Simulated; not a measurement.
Entries from a set of simulations; values are calculated unless marked as measured.

```
Simulated STM of Cu(111)-(2x2)-Te, top site
1.0
     5.10531    0.00000    0.00000
     2.55266    4.42133    0.00000
     0.00000    0.00000   26.00617
Cu Te
16 1
Direct
  0.00000 0.00000 0.32685
  0.00000 0.50000 0.32685
  0.50000 0.00000 0.32685
  0.50000 0.50000 0.32685
  0.16667 0.16667 0.40699
  0.16667 0.66667 0.40699
  0.66667 0.16667 0.40699
  0.66667 0.66667 0.40699
  0.33333 0.33333 0.48728
  0.34193 0.82903 0.48410
  0.82903 0.34193 0.48410
  0.82903 0.82903 0.48410
  0.00000 0.00000 0.55434
  0.99835 0.50083 0.56705
  0.50083 0.99835 0.56705
  0.50083 0.50083 0.56705
  0.00000 0.00000 0.64430
# method: plane-wave DFT, PBEsol, built-in PAW; Tersoff-Hamann images (and 3 further levels or steps)
# program: unnamed code
# settings of one run: cutoff 420 eV, 12×12×1 k-mesh, Fermi-Dirac occupations, smearing width 0.05 eV, surface Cu(111)-(2x2)-Te, top site, biases (-0.3, -1, -2, 0.3, 1, 2) V, heights (2.5, 4) Å, PAW set soft 2
# cost: 6 runs, 21 min in all on 4 threads of Arm Neoverse V1, shared host (the runs of this entry)
# notes: The program’s warnings: xc potential rough in thin density. The in-plane cell was held at the value typed in, not relaxed. Spin-orbit coupling is left out, which matters for the bands of elements this heavy.
# work function: 4.87 eV
# filled states, sample bias -0.3 V, setpoint the mean density at 2.5 Å: corrugation 1.3 Å, highest over Te
# filled states, sample bias -0.3 V, setpoint the mean density at 4 Å: corrugation 0.62 Å, highest over Te
# filled states, sample bias -1 V, setpoint the mean density at 2.5 Å: corrugation 1.1 Å, highest over Te
# filled states, sample bias -1 V, setpoint the mean density at 4 Å: corrugation 0.54 Å, highest over Te
# filled states, sample bias -2 V, setpoint the mean density at 2.5 Å: corrugation 1.1 Å, highest over Te
# filled states, sample bias -2 V, setpoint the mean density at 4 Å: corrugation 0.52 Å, highest over Te
# empty states, sample bias +0.3 V, setpoint the mean density at 2.5 Å: corrugation 1.2 Å, highest over Te
# empty states, sample bias +0.3 V, setpoint the mean density at 4 Å: corrugation 0.54 Å, highest over Te
# empty states, sample bias +1 V, setpoint the mean density at 2.5 Å: corrugation 1.1 Å, highest over Te
# empty states, sample bias +1 V, setpoint the mean density at 4 Å: corrugation 0.48 Å, highest over Te
# empty states, sample bias +2 V, setpoint the mean density at 2.5 Å: corrugation 0.99 Å, highest over Te
# empty states, sample bias +2 V, setpoint the mean density at 4 Å: corrugation 0.39 Å, highest over Te
```

[Logs are printed without paths, hosts, clocks, repeated set-up lines and the standing remarks that a program may print on its own settings, such as how far it seeks lower states.]

[Hosts, paths, dates, database ids (printed as entryN), source tags and the programs' standing remarks are cut or masked in the printed files.]
